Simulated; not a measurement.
## Thickness series of a Hf/SiC/Hf junction

Wanted: T(E), the conductance and its decay constant for Hf/SiC/Hf. Both electrodes are Hf hcp(0001); the barrier is SiC zinc blende(111) (whole bilayers). In the first transport cell, after relaxation, the nearest pair of electrode and barrier is Hf–C at 2.18 Å, along the normal, at the lower face and Hf–Si at 2.86 Å, along the normal, at the upper one. All share a net of side 3.2 Å, which strains the lower electrode by +0.0 % and the barrier by +3.3 %, against typed lattice constants near PBE's. The first steps treat the bulk electrodes alone.

Method: PBE DFT, plane waves, PAW files, in the first sound run; inputs show where later runs differ.

Report form: the programs' logs are mostly left out.

**1. Starting point**

It takes space group P6_3/mmc (No. 194, hexagonal). Conventional cell: a = 3.200 Å, b = 3.200 Å, c = 5.050 Å, α = 90.00°, β = 90.00°, γ = 120.00°. Hf has 12 Hf at 3.13 to 3.20 Å nearest.

**2. Layer spacing of the electrode**

The electrode is held to the junction's net and relaxed along the normal; its spacing is used for the ideal lead layers.

Contents of input.yaml:

```yaml
crystal:
  lattice:
    - [3.2, 0.0, 0.0]
    - [-1.6, 2.7712812921, 0.0]
    - [0.0, 0.0, 5.05]
  atoms:
    - { symbol: Hf, position: [0.0, 0.0, 0.0] }
    - { symbol: Hf, position: [0.3333333333, 0.6666666667, 0.5] }
kpoints:
  mp_grid: { grid: [12, 12, 6] }
scf:
  occupations: { method: fermi_dirac, width: 0.1 }
  max_iter: 150
hamiltonian:
  xc: pbe
relax:
  f_tol: 0.01
  max_steps: 40
  cell: { fix: [a, b, angles] }
```

Launch:

```
$ dft run input.yaml --threads 4 --pin off --max-ram 12288MiB --backend cpu --events-out ev --progress --plain --runs-dir out
```

Run time: 5.6 s. Hardware: 4 threads of Arm Neoverse V1, shared host; peak memory 0.4 GiB; 19 s of CPU time.

Relaxation path:

```tsv
step	energy less that of the first step (eV)	largest force component (eV/Å)	pressure (GPa)	volume (Å³)
1	0.0000	0.0000	0.79	44.78
2	-0.0002	0.0000	-0.33	45.24
3	-0.0008	0.0000	0.16	45.04
4*	-0.0009	0.0000	0.16	45.04
```

Relaxation steps marked * repeat the geometry before them on a plane-wave basis chosen anew for their cell, so energy and pressure can jump there.

Forces are held to the 24 operations that the run works with; a distortion that breaks them can't arise in this run.

```tsv
conventional cell, symmetrised	before	after	change
a (Å)	3.200	3.200	-0.0 %
b (Å)	3.200	3.200	-0.0 %
c (Å)	5.050	5.079	+0.6 %
volume (Å³/atom)	22.39	22.52	+0.6 %
```

The relaxed structure:

```cif
data_structure
_symmetry_space_group_name_H-M 'P 1'
_symmetry_Int_Tables_number 1
_cell_length_a 3.2000
_cell_length_b 3.2000
_cell_length_c 5.0786
_cell_angle_alpha 90.000
_cell_angle_beta 90.000
_cell_angle_gamma 120.000
_cell_volume 45.04
loop_
_atom_site_label
_atom_site_type_symbol
_atom_site_fract_x
_atom_site_fract_y
_atom_site_fract_z
_atom_site_occupancy
Hf1 Hf 0.00000 0.00000 0.00000 1
Hf2 Hf 0.33333 0.66667 0.50000 1
```

This step gave:

| Quantity | Value |
| --- | --- |
| free energy | -31442.7505 eV |
| Fermi energy | 19.75 eV |
| pressure | 0.1578 GPa |

**3. Relaxing the interfaces**

System of this step: Hf/SiC/Hf. The cell holds 14 atoms: 8 Hf, 3 C and 3 Si. Its edges and angles: a = 3.200 Å, b = 3.200 Å, c = 42.177 Å, α = 90.0°, β = 90.0°, γ = 120.0°. Vacuum lies along c.

Tunnelling depends exponentially on distance, so the interfaces are relaxed first. A short slab in vacuum serves: only the barrier and the layers next to it are taken over, and later cells can add or drop layers in the barrier's middle. The dipole correction removes the field that unlike faces would set up across the vacuum.

Contents of input.yaml:

```yaml
crystal:
  lattice:
    - [3.2, 0.0, 0.0]
    - [-1.6, 2.7712812921, 0.0]
    - [0.0, 0.0, 42.177494967]
  atoms:
    - { symbol: Hf, position: [0.0, 0.0, 0.1896746122] }
    - { symbol: Hf, position: [0.33333333, 0.66666667, 0.2495406616] }
    - { symbol: Hf, position: [0.0, 0.0, 0.3094067111] }
    - { symbol: Hf, position: [0.33333333, 0.66666667, 0.3692727606] }
    - { symbol: C, position: [0.33333333, 0.66666667, 0.4299686365] }
    - { symbol: Si, position: [0.66666667, 0.33333333, 0.4446091323] }
    - { symbol: C, position: [0.66666667, 0.33333333, 0.4885306199] }
    - { symbol: Si, position: [0.0, 0.0, 0.5031711158] }
    - { symbol: C, position: [0.0, 0.0, 0.5470926034] }
    - { symbol: Si, position: [0.33333333, 0.66666667, 0.5617330993] }
    - { symbol: Hf, position: [0.33333333, 0.66666667, 0.6307272394] }
    - { symbol: Hf, position: [0.0, 0.0, 0.6905932889] }
    - { symbol: Hf, position: [0.33333333, 0.66666667, 0.7504593384] }
    - { symbol: Hf, position: [0.0, 0.0, 0.8103253878] }
kpoints:
  mp_grid: { grid: [8, 8, 1] }
scf:
  occupations: { method: fermi_dirac, width: 0.1 }
  max_iter: 150
hamiltonian:
  xc: pbe
efield:
  axis: 3
  dipole_correction: true
relax:
  f_tol: 0.04
  max_steps: 60
output:
  forces: true
```

Run time: 67 s. Hardware: 4 threads; peak memory 1.4 GiB.

Relaxation path:

```tsv
step	energy less that of the first step (eV)	largest force component (eV/Å)
1	0.0000	2.2215
2	-0.5436	0.8164
3	-0.6052	1.2177
4	-0.6595	0.1222
5	-0.6608	0.0144
```

The run keeps the 6 symmetry operations that it works with, so distortions that break them were not tested.

The atoms that moved most (Å):

```tsv
atom	dx	dy	dz	length
Hf1	0.000	0.000	0.294	0.294
Hf4	0.000	0.000	0.281	0.281
Hf3	0.000	0.000	0.232	0.232
Hf14	0.000	0.000	-0.179	0.179
Hf2	0.000	0.000	0.164	0.164
Si6	0.000	0.000	-0.152	0.152
Hf12	0.000	0.000	-0.133	0.133
C5	0.000	0.000	-0.102	0.102
```

Numbers from this step:

* free energy: -128428.4286 eV
* Fermi energy: 9.794 eV

The largest force component on a free atom ends at 0.014 eV/Å. At one or more of this run's solves the program warned of density in the dipole ramp over its bound, where dipole, forces and levels can be off.

**4. The open system: T(E)**

This step: PBE DFT, plane waves, PAW files; ballistic transmission by layer matching between semi-infinite leads.

System of this step: Hf/SiC/Hf. The cell holds 28 atoms: 22 Hf, 3 C and 3 Si. Cell: a = 3.200 Å, b = 3.200 Å, c = 75.420 Å, α = 90.0°, β = 90.0°, γ = 120.0°. Regions: left electrode, 11 atoms (11 Hf); barrier, 6 atoms (3 C and 3 Si); right electrode, 11 atoms (11 Hf). Vacuum lies along c.

The relaxed core is set between ideal electrode layers (this cell holds 6 atomic planes between the electrodes; where that differs from the relaxed slab, whole periods were copied in or cut out without a new relaxation), which the solver continues as semi-infinite leads. A wide energy window on a coarse mesh (12×12) shows where the Fermi level lies against the barrier's bands; the projected density of states shows how far the metals' states reach in.

Contents of input.yaml:

```yaml
crystal:
  lattice:
    - [3.2, 0.0, 0.0]
    - [-1.6, 2.7712812921, 0.0]
    - [0.0, 0.0, 75.4199529502]
  atoms:
    - { symbol: Hf, position: [0.33333333, 0.66666667, 0.0928136352] }
    - { symbol: Hf, position: [0.0, 0.0, 0.1264823063] }
    - { symbol: Hf, position: [0.33333333, 0.66666667, 0.1601509774] }
    - { symbol: Hf, position: [0.0, 0.0, 0.1938196484] }
    - { symbol: Hf, position: [0.33333333, 0.66666667, 0.2274883195] }
    - { symbol: Hf, position: [0.0, 0.0, 0.2611569906] }
    - { symbol: Hf, position: [0.33333333, 0.66666667, 0.2948256617] }
    - { symbol: Hf, position: [0.0, 0.0, 0.3284943328] }
[... 16 atom lines left out ...]
    - { symbol: Hf, position: [0.0, 0.0, 0.8061803516] }
    - { symbol: Hf, position: [0.33333333, 0.66666667, 0.8398490226] }
    - { symbol: Hf, position: [0.0, 0.0, 0.8735176937] }
    - { symbol: Hf, position: [0.33333333, 0.66666667, 0.9071863648] }
kpoints:
  mp_grid: { grid: [12, 12, 1] }
scf:
  occupations: { method: fermi_dirac, width: 0.1 }
  max_iter: 150
hamiltonian:
  xc: pbe
output:
  transmission:
    kmesh: [12, 12]
    e_range: [-3, 3]
    de: 0.1
    leads: [[4, 6], [22, 24]]
  dos: { projected: true, e_range: [-6, 5], de: 0.05 }
  write_potential: true
  write_density: true
  volumetric_format: npy
  elf: true
```

The job ended after 9.1 min (4 threads; peak memory 7.4 GiB; 36 min of CPU time).

This step gave:

```
free energy                                         : -348527.5806 eV
Fermi energy                                        : 14.91 eV
level to which the leads are filled                 : 0 eV from the Fermi level
transmission at the Fermi level (a spin, zone mean) : 0.05288
channels of the lower lead                          : 0.7083
channels of the upper lead                          : 0.7083
potential step in the lower lead                    : 87.2 meV
potential step in the upper lead                    : 25.6 meV
```

One spin. The transmission, zone mean by energy, zero at the Fermi level:

energy (eV), transmission, zone mean and a bar:
```
    -3.00      0.356 ###########################
    -2.80      0.394 ##############################
    -2.60      0.329 #########################
    -2.40      0.130 ##########
    -2.20      0.053 ####
    -2.00      0.052 ####
    -1.80      0.069 #####
    -1.60      0.077 ######
    -1.30      0.197 ###############
    -1.10      0.082 ######
    -0.90      0.091 #######
    -0.70      0.064 #####
    -0.50      0.053 ####
    -0.30      0.102 ########
    -0.10      0.066 #####
     0.00      0.053 ####
     0.10      0.090 #######
     0.20      0.103 ########
     0.30      0.094 #######
     0.50      0.105 ########
     0.60      0.176 #############
     0.70      0.110 ########
     0.90      0.039 ###
     1.10      0.074 ######
     1.20      0.132 ##########
     1.30      0.044 ###
     1.60      0.003 
     1.80      0.002 
     2.00      0.001 
     2.20      0.001 
     2.40      0.011 #
     2.60      0.003 
     2.80      0.003 
     3.00      0.026 ##
```

One spin. Table of open channels, zone mean by energy, zero at the Fermi level:

```tsv
energy (eV)	lower lead	upper lead
-3.00	0.854	0.854
-2.70	0.75	0.75
-2.40	0.708	0.708
-2.10	0.562	0.562
-1.90	0.576	0.576
-1.60	0.576	0.576
-1.30	1.02	1.02
-1.00	1.48	1.48
-0.70	1.17	1.17
-0.40	0.417	0.417
-0.10	0.528	0.528
0.00	0.708	0.708
0.10	0.75	0.75
0.40	1.10	1.10
0.70	1.47	1.47
1.00	1.33	1.37
1.30	0.896	0.896
1.60	1.18	1.18
1.90	1.20	1.20
2.10	1.03	1.03
2.40	0.993	0.993
2.70	1.09	1.09
3.00	1.09	1.09
```

Transmission over k1 and k2. At 0.0000 eV from the Fermi level.

Values, 12 rows by 12 columns:
```
0.000 0.000 0.000 0.000 0.000 0.000 0.000 0.000 0.052 0.258 0.258 0.052
0.011 0.000 0.000 0.000 0.000 0.000 0.000 0.000 0.011 0.258 0.360 0.258
0.234 0.000 0.000 0.000 0.000 0.000 0.000 0.000 0.000 0.234 0.258 0.258
0.011 0.000 0.000 0.000 0.003 0.025 0.003 0.000 0.000 0.000 0.011 0.052
0.000 0.000 0.000 0.000 0.025 0.284 0.284 0.025 0.000 0.000 0.000 0.000
0.000 0.000 0.000 0.000 0.003 0.284 0.082 0.284 0.003 0.000 0.000 0.000
0.000 0.000 0.000 0.000 0.000 0.025 0.284 0.284 0.025 0.000 0.000 0.000
0.011 0.052 0.011 0.000 0.000 0.000 0.003 0.025 0.003 0.000 0.000 0.000
0.234 0.258 0.258 0.234 0.000 0.000 0.000 0.000 0.000 0.000 0.000 0.000
0.011 0.258 0.360 0.258 0.011 0.000 0.000 0.000 0.000 0.000 0.000 0.000
0.000 0.052 0.258 0.258 0.052 0.000 0.000 0.000 0.000 0.000 0.000 0.000
0.000 0.000 0.011 0.234 0.011 0.000 0.000 0.000 0.011 0.234 0.011 0.000
```
Columns: k1 (b1) from -0.5 to 0.417; rows upwards: k2 (b2) from -0.5 to 0.417.

Open channels of the lower lead over k1 and k2. At 0.0000 eV from the Fermi level.

Values, 12 rows by 12 columns:
```
0.00 0.00 0.00 0.00 0.00 0.00 0.00 0.00 2.00 2.00 2.00 2.00
2.00 0.00 0.00 0.00 0.00 0.00 0.00 0.00 2.00 2.00 2.00 2.00
2.00 0.00 0.00 0.00 0.00 0.00 0.00 0.00 0.00 2.00 2.00 2.00
2.00 0.00 0.00 0.00 1.00 1.00 1.00 0.00 0.00 0.00 2.00 2.00
0.00 0.00 0.00 0.00 1.00 2.00 2.00 1.00 0.00 0.00 0.00 0.00
0.00 0.00 0.00 0.00 1.00 2.00 2.00 2.00 1.00 0.00 0.00 0.00
0.00 0.00 0.00 0.00 0.00 1.00 2.00 2.00 1.00 0.00 0.00 0.00
2.00 2.00 2.00 0.00 0.00 0.00 1.00 1.00 1.00 0.00 0.00 0.00
2.00 2.00 2.00 2.00 0.00 0.00 0.00 0.00 0.00 0.00 0.00 0.00
2.00 2.00 2.00 2.00 2.00 0.00 0.00 0.00 0.00 0.00 0.00 0.00
0.00 2.00 2.00 2.00 2.00 0.00 0.00 0.00 0.00 0.00 0.00 0.00
0.00 0.00 2.00 2.00 2.00 0.00 0.00 0.00 2.00 2.00 2.00 0.00
```
Columns: k1 (b1) from -0.5 to 0.417; rows upwards: k2 (b2) from -0.5 to 0.417.

Projected DOS an atom over height of the atomic layer and energy from the Fermi level. Layers: Hf Hf Hf Hf Hf Hf Hf Hf Hf Hf Hf C Si C Si C Si Hf Hf Hf Hf Hf Hf Hf Hf Hf Hf Hf; projections on atoms miss part of the total, and the computed bands can run out at the top of the range; a column is the mean of 2 neighbouring layers, the last of those left over.

Ten even steps from '_' (0.01 states/eV) to '@' (1.61 states/eV), each cell a mean:
```
::--------..__..::::------::
::::::::--::....::::::::::::
==------::::....----------==
**--------::....----------**
++==------::____::------==++
**==------::____::------==**
**########::____--########**
##%%%%%%@@++____==@@%%%%%%##
@@@@@@@@@@++____==@@@@@@@@@@
%%########==____##########%%
##==----==::____--==----==##
##@@%%%%@@--____++##%%%%%%##
%%**####++--....++**######%%
--====++++##::..--========--
++++++++++--::::::++++++++++
============::::::==========
--========------::========--
::::--::::------::::----::::
..........::::::............
..........::::::............
__________::--::..__________
__________......____________
```
Columns: height of the atomic layer (Å) from 8.27 to 67.2 (not evenly spaced); rows upwards: energy from the Fermi level (eV) from -6 to 5.

ELF in the ca plane at fractional y = 0.667, with atoms of Hf and C and Si within 0.2 Å of it. It is the smooth field of the valence electrons, not physical close to the nuclei.

Ten even steps from '0' (0.02) to '9' (0.94), each cell a mean:
```
12432223421232124332111234543358997334676421
12442223421232124432211124433358997334676411
12211221221111122122201467863235775224687544
33126763134323331267632787874001332113565468
64258886236777632688864862574000000002322379
74258887236777632688864861574000000002322389
43136874134433431368732777874001221013564478
12212321222111122123201467863125774223687555
```
Columns run along c (16.0 Å, from fractional 0.34 to 0.55 of the cell), rows up along a (3.2 Å). Atoms in or near the plane, at fractional coordinates: Hf at (0.36, 0.33), Hf at (0.43, 0.33), C at (0.46, 0.33), Si at (0.53, 0.33).

Valence density in the ca plane at fractional y = 0.667, with atoms of Hf and C and Si within 0.2 Å of it. It is the smooth field of the valence electrons, not physical close to the nuclei.

Ten steps, logarithmic in the rise over the least value, from '0' (0 e/Å³) to '9' (26 e/Å³), each cell a mean:
```
01100012331000011000011110112221111111000000
00000012331000010000011110112221111111000000
12210001111001122100112110011111001121100001
56641001111002466421233210000000001111111013
79973101110014799732344310000000000110111126
89973111110014799742344310000000000100111126
57752101111012577522233210000000001111111114
23311001111001233100122210011111001121100001
```
Columns run along c (16.0 Å, from fractional 0.36 to 0.57 of the cell), rows up along a (3.2 Å). Atoms in or near the plane, at fractional coordinates: Hf at (0.36, 0.33), Hf at (0.43, 0.33), C at (0.46, 0.33), Si at (0.53, 0.33).

Electrostatic potential energy in the ca plane at fractional y = 0.667, with atoms of Hf and C and Si within 0.2 Å of it. With pseudopotentials it is smooth inside the atoms' cores, unlike the true potential.

Values in eV, 5 rows by 16 columns, each cell a mean:
```
 11  14  14  13  -1  11  15  13  16   8  11  12   7  15  14  17
 13   8   6  13   5  12   8   5  15  10  14  14  11  16  10  13
 14 -14 -17  13  15  14 -11 -18   4 -10  16  17  16  14 -18  -5
 14 -17 -19  13  16  14 -15 -21  -1 -20  16  17  16  13 -24 -10
 13   0  -2  13   9  13   1  -4  13   8  15  16  13  15   2   8
```
Columns run along c (16.0 Å, from fractional 0.34 to 0.55 of the cell; values clipped at the 3rd and 97th percentile), rows up along a (3.2 Å). Atoms in or near the plane, at fractional coordinates: Hf at (0.36, 0.33), Hf at (0.43, 0.33), C at (0.46, 0.33), Si at (0.53, 0.33).

At the Fermi level the transmission is 0.053, as a zone mean for one spin on this coarse mesh. At the Fermi level the layers of this cell's barrier hold from 0.024 to 0.25 states an eV and atom. In the worse lead the potential repeats within 87 meV, which the program flags as too much for a lead, so G carries that doubt.

**5. Conductance on a fine mesh, atomic planes in the barrier 4, gap between the electrodes 8.15 Å**

System of this step: Hf/SiC/Hf. The cell holds 26 atoms: 22 Hf, 2 C and 2 Si. Its edges and angles: a = 3.200 Å, b = 3.200 Å, c = 72.913 Å, α = 90.0°, β = 90.0°, γ = 120.0°. Regions: left electrode, 11 atoms (11 Hf); barrier, 4 atoms (2 C and 2 Si); right electrode, 11 atoms (11 Hf). Vacuum lies along c.

The conductance needs T(E) within ten thermal energies of the Fermi level, on steps under 1.5 kT, and a finer mesh (30×30), since the current can rest on few wavevectors.

Contents of input.yaml:

```yaml
crystal:
  lattice:
    - [3.2, 0.0, 0.0]
    - [-1.6, 2.7712812921, 0.0]
    - [0.0, 0.0, 72.9125281116]
  atoms:
    - { symbol: Hf, position: [0.33333333, 0.66666667, 0.096005449] }
    - { symbol: Hf, position: [0.0, 0.0, 0.1308319686] }
    - { symbol: Hf, position: [0.33333333, 0.66666667, 0.1656584882] }
    - { symbol: Hf, position: [0.0, 0.0, 0.2004850078] }
    - { symbol: Hf, position: [0.33333333, 0.66666667, 0.2353115274] }
    - { symbol: Hf, position: [0.0, 0.0, 0.270138047] }
    - { symbol: Hf, position: [0.33333333, 0.66666667, 0.3049645666] }
    - { symbol: Hf, position: [0.0, 0.0, 0.3397910862] }
[... 14 atom lines left out ...]
    - { symbol: Hf, position: [0.66666667, 0.33333333, 0.7995149922] }
    - { symbol: Hf, position: [0.0, 0.0, 0.8343415118] }
    - { symbol: Hf, position: [0.66666667, 0.33333333, 0.8691680314] }
    - { symbol: Hf, position: [0.0, 0.0, 0.903994551] }
kpoints:
  mp_grid: { grid: [12, 12, 1] }
scf:
  occupations: { method: fermi_dirac, width: 0.1 }
  max_iter: 150
hamiltonian:
  xc: pbe
output:
  transmission:
    kmesh: [30, 30]
    e_range: [-0.26, 0.27]
    de: 0.0375
    leads: [[4, 6], [20, 22]]
```

Wall time 8.7 min (4 threads); peak memory 5.8 GiB; 33 min of CPU time.

Numbers from this step:

One spin. Transmission, zone mean against energy, zero at the Fermi level:

```tsv
energy (eV)	transmission, zone mean
-0.260	0.131
-0.223	0.125
-0.185	0.130
-0.147	0.122
-0.110	0.116
-0.072	0.121
-0.035	0.142
0.003	0.155
0.040	0.171
0.077	0.174
0.115	0.167
0.152	0.165
0.190	0.172
0.228	0.189
0.265	0.212
```

One spin. Table of open channels, zone mean by energy, zero at the Fermi level:

```tsv
energy (eV)	lower lead	upper lead
-0.260	0.513	0.513
-0.223	0.533	0.52
-0.185	0.618	0.618
-0.147	0.618	0.618
-0.110	0.644	0.644
-0.072	0.624	0.624
-0.035	0.64	0.64
0.003	0.673	0.673
0.040	0.68	0.68
0.077	0.707	0.707
0.115	0.72	0.72
0.152	0.792	0.793
0.190	0.873	0.887
0.228	0.967	0.967
0.265	1.04	1.04
```

Transmission over k1 and k2. At 0.0025 eV from the Fermi level.

Values, 12 rows by 16 columns, each cell a mean:
```
0.000 0.000 0.000 0.039 0.167 0.049 0.000 0.000 0.000 0.000 0.071 0.463 0.672 0.568 0.262 0.022
0.010 0.000 0.000 0.000 0.000 0.000 0.000 0.000 0.000 0.000 0.045 0.425 0.646 0.568 0.609 0.350
0.400 0.016 0.000 0.000 0.000 0.000 0.000 0.000 0.000 0.000 0.000 0.340 0.636 0.673 0.617 0.669
0.276 0.016 0.000 0.000 0.014 0.077 0.106 0.094 0.038 0.005 0.000 0.024 0.234 0.313 0.402 0.394
0.000 0.000 0.000 0.000 0.042 0.197 0.711 0.616 0.519 0.216 0.036 0.000 0.000 0.000 0.000 0.000
0.000 0.000 0.000 0.000 0.022 0.153 0.629 0.298 0.274 0.548 0.263 0.016 0.000 0.000 0.000 0.000
0.000 0.000 0.000 0.000 0.000 0.049 0.293 0.532 0.351 0.456 0.533 0.115 0.000 0.000 0.000 0.000
0.042 0.093 0.056 0.004 0.000 0.000 0.029 0.177 0.415 0.473 0.301 0.111 0.000 0.000 0.000 0.000
0.569 0.582 0.537 0.570 0.325 0.025 0.000 0.000 0.032 0.083 0.078 0.014 0.000 0.000 0.000 0.216
0.445 0.643 0.611 0.618 0.631 0.138 0.000 0.000 0.000 0.000 0.000 0.000 0.000 0.000 0.000 0.039
0.033 0.353 0.570 0.643 0.568 0.283 0.000 0.000 0.000 0.000 0.000 0.000 0.000 0.000 0.000 0.000
0.000 0.019 0.195 0.544 0.623 0.210 0.000 0.000 0.000 0.000 0.006 0.286 0.361 0.065 0.000 0.000
```
Columns: k1 (b1) from -0.5 to 0.467; rows upwards: k2 (b2) from -0.5 to 0.467.

G = 1.3e14 S/m² (1/G = 0.00749 Ω µm²). The largest error estimate is 75 %, from the leads' potential steps. In the worse lead the potential repeats within 87 meV, which the program flags as too much for a lead, so G carries that doubt. By hand, Landauer's formula with T at one energy: G = (e²/h) ΣT / A = 3.874e-5 S × 0.310 / 8.868 Å² = 1.4e14 S/m², with T summed over both spins. The printed value averages T over the Fermi window and is 0.98 times this.

(Continued in part 2 of 3.)

[Logs are printed without paths, hosts, clocks, repeated set-up lines and the standing remarks that a program may print on its own settings, such as how far it seeks lower states.]

[Hosts, paths, dates, database ids (printed as entryN), source tags and the programs' standing remarks are cut or masked in the printed files.]
